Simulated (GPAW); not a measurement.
# GaS (GaSe-type monolayer): G0W0 on several meshes in GPAW

How does the mesh move the gap of GaS (GaSe-type monolayer)?

Main program and level: GPAW 26.7.0; LDA and many-body steps on it, plane waves.

## 1. Set-up

The cell holds 4 atoms: 2 Ga and 2 S. Its edges and angles: a = 3.550 Å, b = 3.550 Å, c = 15.300 Å, α = 90.0°, β = 90.0°, γ = 120.0°. Vacuum lies along c.

Structure file:

```xyz
4
Lattice="3.5497 0.0000 0.0000 -1.7748 3.0741 0.0000 0.0000 0.0000 15.3000" Properties=species:S:1:pos:R:3
Ga    0.0000    2.0494    8.8600
Ga    0.0000    2.0494    6.4400
S     1.7748    1.0247    9.9541
S     1.7748    1.0247    5.3459
```

The structure was relaxed with LDA. The runs that relaxed it are not among those shown.

## 2. Empty states on the mesh, 9×9×1 mesh, 281 bands

This step: GPAW 26.7.0; DFT, LDA, plane waves, PAW.

The sums over transitions need many empty states on a uniform mesh; this step solves for them.

run.py reads:

```python
import json
import numpy as np
from gpaw.mpi import world
from gpaw import GPAW

calc = GPAW('gs.gpw').fixed_density(kpts={'size': (9, 9, 1), 'gamma': True},
    parallel={'domain': 1, 'band': 1},
    txt='nscf.txt')
calc.diagonalize_full_hamiltonian(nbands=281)
calc.write('full.gpw', mode='all')
res = {}
kpts = calc.get_ibz_k_points()
res['kpts'] = kpts
res['eigenvalues'] = [calc.get_eigenvalues(kpt=k) for k in range(len(kpts))]
res['n_electrons'] = calc.get_number_of_electrons()

if world.rank == 0:
    with open('result.json', 'w') as f:
        json.dump(res, f, default=lambda x: x.tolist())
```

On the command line:

```
$ mpirun -n 8 gpaw python run.py
```

Numbers of over 12 decimals in the logs are rounded to 6 here.

Log:

```text
Diagonalizing LCAO Hamiltonian
Converting LCAO to pw mode
convergence criteria:
- Maximum integral of absolute [eigenst]ate change: 4e-08 eV^2 / valence electron
maximum number of iterations: 100

SCF iterations
|iter     |     time |      energy | eigst |  dens |
|iter:   1|  |             | +0.69 |       |
|iter:   2|  |             | -0.73 |       |
|iter:   3|  |             | -1.55 |       |
[...]
|iter:  12|  |             | -6.77 |       |
|iter:  13|  |             | -7.27 |       |
|iter:  14|  |             | -7.84c|       |
SCF steps: 14
  __  _  _
 | _ |_)|_||  |
 |__||  | ||/\| - 26.7.0

Input parameters:
  mode=PW(ecut=450.000000),
  convergence={'density': 1e-06, 'bands': -3},
  gpts=array([18, 18, 75]),
  kpts=MonkhorstPack(size=(9, 9, 1), gamma=True),
  maxiter=100,
  nbands=17,
  occupations=Occupations(name='fermi-dirac', width=0.001, fixmagmom=False),
  parallel={'domain': 1, 'band': 1},
  xc=XC(name='LDA')
Matrix size: 3617x3617
# Writing to full.gpw (mode='all')
  [... matrices ...]

timing:  # [seconds]
  Total: 86.560  # ━━━━━━━━━━━━━━━━━━━━━━━━━━━━━━━━━━━━━━━━━━━━━━━━━━━━━━━━━━
```

Run time: 92 s. Hardware: 8 MPI ranks of Arm Neoverse V1, shared host; peak memory 8 GiB.

This step gave:

- gap: 2.494 eV
- k of the valence top: 0.2222, -0.1111, 0
- k of the conduction bottom: 0.4444, 0, 0
- least direct gap: 2.840 eV
- k points computed: 12
- lowest point of the top converged band, above the valence top: 77.0313 eV

On this mesh the gap is 2.494 eV.

## 3. 9×9×1

Now the one-shot GW correction: screening in the RPA, then the self-energy of the levels asked for.

This step: G0W0 on LDA, plane waves, PAW.

run.py reads:

```python
import json
import numpy as np
from gpaw.mpi import world
from gpaw.response.g0w0 import G0W0

gw = G0W0('full.gpw',
    filename='gw',
    kpts=[0, 2, 9],
    bands=(7, 11),
    ecut=48,
    nbands=126,
    truncation='2D',
    integrate_gamma='sphere',
    q0_correction=True,
    frequencies={'type': 'nonlinear', 'domega0': 0.15, 'omega2': 15.0},
    eta=0.1,
    nblocksmax=True)
gw.calculate()
res = {mode: {k: v for k, v in r.items() if k != 'sigma_eskwn'}
       for mode, r in gw.all_results.items()}

if world.rank == 0:
    with open('result.json', 'w') as f:
        json.dump(res, f, default=lambda x: x.tolist())
```

On the command line:

```
$ mpirun -n 8 gpaw python run.py
```

Log:

```text
Using integrator: PointIntegrator
NonLinearFrequencyDescriptor(from 0.000 to 60.475 eV, 152 points)
Nonperiodic BCs:  [False False  True]
Using integrator: PointIntegrator
NonLinearFrequencyDescriptor(from 0.000 to 60.475 eV, 152 points)
Nonperiodic BCs:  [False False  True]
Applying analytical 2D correction to W:
    Evaluating Gamma point contribution to W on a 19x19x1 grid
  ___  _ _ _
 |   || | | |
 | | || | | |
 |__ ||_____|
 |___|

BZ k-points: Symmetries present (total): 12

  [... matrices ...]
81 k-points: 9 x 9 x 1 Monkhorst-Pack grid
12 k-points in the irreducible part of the Brillouin zone
       k-points in crystal coordinates                weights
   0:     0.00000000    0.00000000    0.00000000          1/81
   1:     0.11111111    0.00000000    0.00000000          6/81
   2:     0.22222222   -0.11111111    0.00000000          6/81
   3:     0.22222222    0.00000000    0.00000000          6/81
   4:     0.33333333   -0.11111111    0.00000000         12/81
   5:     0.33333333    0.00000000    0.00000000          6/81
   6:     0.33333333    0.33333333    0.00000000          2/81
   7:     0.44444444   -0.22222222    0.00000000          6/81
   8:     0.44444444   -0.11111111    0.00000000         12/81
   9:     0.44444444    0.00000000    0.00000000          6/81
          ...
  11:     0.44444444    0.44444444    0.00000000          6/81

Distributing spins, k-points and bands (1 x 3 x 4) over 1 process
Number of blocks: 8

Quasi particle states:
k-points (IBZ indices): [0, 2, 9]
Band range: (7, 11)
  [... matrices ...]
Computational parameters:
Plane wave cut-off: 48 eV
Number of bands: 126
Coulomb cutoff: 2D
Broadening: 0.1 eV

fxc modes: GW
Kernel: RPA
Using full-frequency real axis integration
Summing all q:

Calculating screened Coulomb potential
2D Coulomb truncation
NonLinearFrequencyDescriptor(from 0.000 to 60.475 eV, 152 points)
Removing empty qpoint cache files...

Calculating chi0 body with:
    Ground state adapter containing:
    Number of spins: 1
    Number of kpoints: 81
    Number of irreducible kpoints: 12
    Number of completely occupied states: 9
    Number of partially occupied states: 9
    Occupied states memory: 3.337097 M / cpu

    Linear response parametrization:
    q_c: [0.0, 0.0, 0.0]
    Number of frequency points: 152
    Planewave cutoff: 48.0
    Number of bands: 126
    Number of planewaves: 113
    Broadening (eta): 0.1
    comm.size: 8
    kncomm.size: 1
    blockcomm.size: 8

    Memory estimate of potentially large arrays:
        chi0_wGG: 3.701950 M / cpu
Integrating chi0 body.

Symmetries of q_c:
    Direct symmetries (Uq -> q): 12
    Indirect symmetries (TUq -> q): 12
In total 24 allowed symmetries.

  [... matrices ...]
12 groups of equivalent kpoints. 85.185185% reduction.

Integral kind: spectral function
Integrating chi0 head and wings.

Symmetries of q_c:
    Direct symmetries (Uq -> q): 12
    Indirect symmetries (TUq -> q): 12
In total 24 allowed symmetries.

  [... matrices ...]
12 groups of equivalent kpoints. 85.185185% reduction.

Integral kind: spectral function wings

Calculating chi0 body with:
    Ground state adapter containing:
    Number of spins: 1
    Number of kpoints: 81
    Number of irreducible kpoints: 12
    Number of completely occupied states: 9
    Number of partially occupied states: 9
[... the further q-points ...]

Results:
f:      Occupation numbers
eps:     KS-eigenvalues [eV]
vxc:     KS vxc [eV]
exx:     Exact exchange [eV]
sigma:   Self-energies [eV]
dsigma:  Self-energy derivatives
Z:       Renormalization factors
qp:      QP-energies [eV]

k-point 0 (0): (0.000, 0.000, 0.000)                GW
band       f     eps     vxc     exx   sigma  dsigma       Z      qp
                                                                   GW
   7   1.000  -1.994 -16.375 -18.674   1.922  -0.311   0.763  -2.281
   8   1.000  -1.482 -13.927 -16.030   1.527  -0.311   0.763  -1.922
   9   0.000   1.358 -14.815 -10.133  -2.715  -0.262   0.792   2.917
  10   0.000   2.369 -13.956  -8.952  -3.051  -0.261   0.793   3.917

k-point 1 (2): (0.222, -0.111, 0.000)                GW
band       f     eps     vxc     exx   sigma  dsigma       Z      qp
                                                                   GW
   7   1.000  -2.610 -15.753 -18.247   2.043  -0.322   0.757  -2.951
   8   1.000  -1.348 -14.389 -16.448   1.547  -0.299   0.770  -1.743
[...]
k-point 2 (9): (0.444, 0.000, 0.000)                GW
band       f     eps     vxc     exx   sigma  dsigma       Z      qp
                                                                   GW
[...]
8   1.000  -2.452 -13.722 -15.892   1.656  -0.312   0.762  -2.843
   9   0.000   1.146 -12.270  -8.146  -2.766  -0.263   0.792   2.221
  10   0.000   1.507 -14.226  -9.497  -2.717  -0.270   0.788   3.092
```

Elapsed: 90 s, on 8 MPI ranks; peak memory 2.8 GiB.

Numbers from this step:

```yaml
g0w0_gap_on_the_points_computed: 3.964 eV
least_direct_g0w0_gap_on_the_computed_points: 4.839 eV
z_at_the_valence_top: 0.7700
z_at_the_conduction_bottom: 0.7915
starting_gap_on_the_mesh: 2.494 eV
k_of_the_valence_top: 0.2222, -0.1111, 0
k_of_the_conduction_bottom: 0.4444, 0, 0
```

The gap on the mesh goes from 2.49 eV to 3.96 eV, a correction of +1.47 eV.

## 4. Empty states on the mesh, 6×6×1 mesh, 136 bands

This step: DFT, LDA, plane waves, PAW.

run.py reads:

```python
import json
import numpy as np
from gpaw.mpi import world
from gpaw import GPAW

calc = GPAW('gs.gpw').fixed_density(kpts={'size': (6, 6, 1), 'gamma': True},
    nbands=158,
    convergence={'bands': 136},
    txt='nscf.txt')
calc.write('full.gpw', mode='all')
res = {}
kpts = calc.get_ibz_k_points()
res['kpts'] = kpts
res['eigenvalues'] = [calc.get_eigenvalues(kpt=k) for k in range(len(kpts))]
res['n_electrons'] = calc.get_number_of_electrons()

if world.rank == 0:
    with open('result.json', 'w') as f:
        json.dump(res, f, default=lambda x: x.tolist())
```

On the command line:

```
$ mpirun -n 8 gpaw python run.py
```

Log:

```text
Diagonalizing LCAO Hamiltonian
Converting LCAO to pw mode
convergence criteria:
- Maximum integral of absolute [eigenst]ate change: 4e-08 eV^2 / valence electron
maximum number of iterations: 100

SCF iterations
|iter     |     time |      energy | eigst |  dens |
|iter:   1|  |             | +4.28 |       |
|iter:   2|  |             | +3.06 |       |
|iter:   3|  |             | +1.95 |       |
[...]
|iter:  12|  |             | -6.36 |       |
|iter:  13|  |             | -6.83 |       |
|iter:  14|  |             | -7.45c|       |
SCF steps: 14
  __  _  _
 | _ |_)|_||  |
 |__||  | ||/\| - 26.7.0

Input parameters:
  mode=PW(ecut=450.000000),
  convergence={'bands': 136},
  gpts=array([18, 18, 75]),
  kpts=MonkhorstPack(size=(6, 6, 1), gamma=True),
  maxiter=100,
  nbands=158,
  occupations=Occupations(name='fermi-dirac', width=0.001, fixmagmom=False),
  parallel={},
  xc=XC(name='LDA')
# Writing to full.gpw (mode='all')
  [... matrices ...]

timing:  # [seconds]
  Total: 0.065  # ━━━━━━━━━━━━━━━━━━━━━━━━━━━━━━━━━━━━━━━━━━━━━━━━━━━━━━━━━━━
```

Wall time 21 s (8 MPI ranks); peak memory 1.4 GiB.

Numbers from this step:

```
gap                                                           : 2.485 eV
k of the valence top                                          : 0.1667, 0, 0
k of the conduction bottom                                    : 0.5, 0.5, 0
least direct gap                                              : 2.840 eV
k points computed                                             : 7
lowest point of the top converged band, above the valence top : 46.02 eV
```

On this mesh the gap is 2.485 eV.

## 5. 6×6×1

This step: G0W0 on LDA, plane waves, PAW.

run.py reads:

```python
import json
import numpy as np
from gpaw.mpi import world
from gpaw.response.g0w0 import G0W0

gw = G0W0('full.gpw',
    filename='gw',
    kpts=[0, 1, 6],
    bands=(7, 11),
    ecut=48,
    nbands=126,
    truncation='2D',
    integrate_gamma='sphere',
    q0_correction=True,
    frequencies={'type': 'nonlinear', 'domega0': 0.15, 'omega2': 15.0},
    eta=0.1,
    nblocksmax=True)
gw.calculate()
res = {mode: {k: v for k, v in r.items() if k != 'sigma_eskwn'}
       for mode, r in gw.all_results.items()}

if world.rank == 0:
    with open('result.json', 'w') as f:
        json.dump(res, f, default=lambda x: x.tolist())
```

On the command line:

```
$ mpirun -n 8 gpaw python run.py
```

Log:

```text
Using integrator: PointIntegrator
NonLinearFrequencyDescriptor(from 0.000 to 60.475 eV, 152 points)
Nonperiodic BCs:  [False False  True]
Using integrator: PointIntegrator
NonLinearFrequencyDescriptor(from 0.000 to 60.475 eV, 152 points)
Nonperiodic BCs:  [False False  True]
Applying analytical 2D correction to W:
    Evaluating Gamma point contribution to W on a 27x27x1 grid
  ___  _ _ _
 |   || | | |
 | | || | | |
 |__ ||_____|
 |___|

BZ k-points: Symmetries present (total): 12

  [... matrices ...]
36 k-points: 6 x 6 x 1 Monkhorst-Pack grid + [1/12,1/12,0.000000]
7 k-points in the irreducible part of the Brillouin zone
       k-points in crystal coordinates                weights
   0:     0.00000000    0.00000000    0.00000000          1/36
   1:     0.16666667    0.00000000    0.00000000          6/36
   2:     0.33333333   -0.16666667    0.00000000          6/36
   3:     0.33333333    0.00000000    0.00000000          6/36
   4:     0.33333333    0.33333333    0.00000000          2/36
   5:     0.50000000    0.33333333    0.00000000         12/36
   6:     0.50000000    0.50000000    0.00000000          3/36

Distributing spins, k-points and bands (1 x 3 x 4) over 1 process
Number of blocks: 8

Quasi particle states:
k-points (IBZ indices): [0, 1, 6]
Band range: (7, 11)
  [... matrices ...]
Computational parameters:
Plane wave cut-off: 48 eV
Number of bands: 126
Coulomb cutoff: 2D
Broadening: 0.1 eV

fxc modes: GW
Kernel: RPA
Using full-frequency real axis integration
Summing all q:

Calculating screened Coulomb potential
2D Coulomb truncation
NonLinearFrequencyDescriptor(from 0.000 to 60.475 eV, 152 points)
Removing empty qpoint cache files...

Calculating chi0 body with:
    Ground state adapter containing:
    Number of spins: 1
    Number of kpoints: 36
[...]
comm.size: 8
    kncomm.size: 1
    blockcomm.size: 8

    Memory estimate of potentially large arrays:
        chi0_wGG: 3.701950 M / cpu
Integrating chi0 body.

Symmetries of q_c:
    Direct symmetries (Uq -> q): 12
    Indirect symmetries (TUq -> q): 12
In total 24 allowed symmetries.

  [... matrices ...]
7 groups of equivalent kpoints. 80.555556% reduction.

Integral kind: spectral function
Integrating chi0 head and wings.

Symmetries of q_c:
    Direct symmetries (Uq -> q): 12
    Indirect symmetries (TUq -> q): 12
In total 24 allowed symmetries.

  [... matrices ...]
7 groups of equivalent kpoints. 80.555556% reduction.

Integral kind: spectral function wings

Calculating chi0 body with:
    Ground state adapter containing:
    Number of spins: 1
    Number of kpoints: 36
    Number of irreducible kpoints: 7
    Number of completely occupied states: 9
    Number of partially occupied states: 9
[... the further q-points ...]

Results:
f:      Occupation numbers
eps:     KS-eigenvalues [eV]
vxc:     KS vxc [eV]
exx:     Exact exchange [eV]
sigma:   Self-energies [eV]
dsigma:  Self-energy derivatives
Z:       Renormalization factors
qp:      QP-energies [eV]

k-point 0 (0): (0.000, 0.000, 0.000)                GW
band       f     eps     vxc     exx   sigma  dsigma       Z      qp
                                                                   GW
   7   1.000  -1.994 -16.375 -18.711   1.973  -0.316   0.760  -2.270
   8   1.000  -1.482 -13.927 -16.028   1.517  -0.313   0.761  -1.927
   9   0.000   1.358 -14.815 -10.090  -2.764  -0.275   0.785   2.897
[...]
k-point 1 (1): (0.167, 0.000, 0.000)                GW
band       f     eps     vxc     exx   sigma  dsigma       Z      qp
                                                                   GW
[...]
k-point 2 (6): (0.500, 0.500, 0.000)                GW
band       f     eps     vxc     exx   sigma  dsigma       Z      qp
                                                                   GW
[...]
9   0.000   1.131 -12.328  -8.200  -2.790  -0.264   0.791   2.189
  10   0.000   1.445 -14.188  -9.467  -2.726  -0.268   0.789   3.018
```

It took 29 s on 8 MPI ranks; peak memory 2.3 GiB; 3.8 min of CPU time.

This step gave:

```
G0W0 gap on the points computed              : 3.946 eV
least direct G0W0 gap on the computed points : 4.825 eV
Z at the valence top                         : 0.7689
Z at the conduction bottom                   : 0.7910
starting gap on the mesh                     : 2.485 eV
k of the valence top                         : 0.1667, 0, 0
k of the conduction bottom                   : 0.5, 0.5, 0
```

Against G0W0 in GPAW (9×9×1 mesh, 126 bands, screening to 48 eV, full frequency, Hilbert transform), the gap moves by −0.017 eV.

## 6. Side by side

Times are wall times on 8 MPI ranks of Arm Neoverse V1, shared host, good to a factor of about two.

| run | mesh | bands | screening cutoff (eV) | DFT gap (eV) | gap on the mesh (eV) | direct (eV) | time |
| --- | --- | --- | --- | --- | --- | --- | --- |
| 9×9×1 | 9×9×1 | 126 | 48 | 2.494 | 3.964 | 4.839 | 90 s |
| 6×6×1 | 6×6×1 | 126 | 48 | 2.485 | 3.946 | 4.825 | 29 s |

## 7. Summary of results

```
9×9×1        : 3.964 eV
6×6×1        : 3.946 eV
known limits : not at the basis limit; no spin-orbit coupling
```

6×6×1: −0.017 eV against 9×9×1, −0.010 eV of it in the start. Bands and cutoff are finite, so the gap is not at the basis limit. The miss can reach some tenths of an eV and take either sign; the mesh is an error of its own. These stock PAW sets were not made for GW; the filled d or f shell of Ga lies in the frozen core, which bears on start and correction. In the G0W0 runs levels were corrected at 3 k points alone, so a gap called «on the mesh» is the least over those, and an edge elsewhere would be missed. The many-body steps are scalar-relativistic: spin-orbit coupling is not in them.

[Paths, hosts, dates, memory and timing lines, banners, echoed tables and standing remarks are left out of the program output.]

[Logs are printed without paths, hosts, clocks, repeated set-up lines and the standing remarks that a program may print on its own settings, such as how far it seeks lower states.]

[Runs of the session that timed out or met a known fault of the program may be left out.]

[Hosts, paths, dates, database ids (printed as entryN), source tags and the programs' standing remarks are cut or masked in the printed files.]
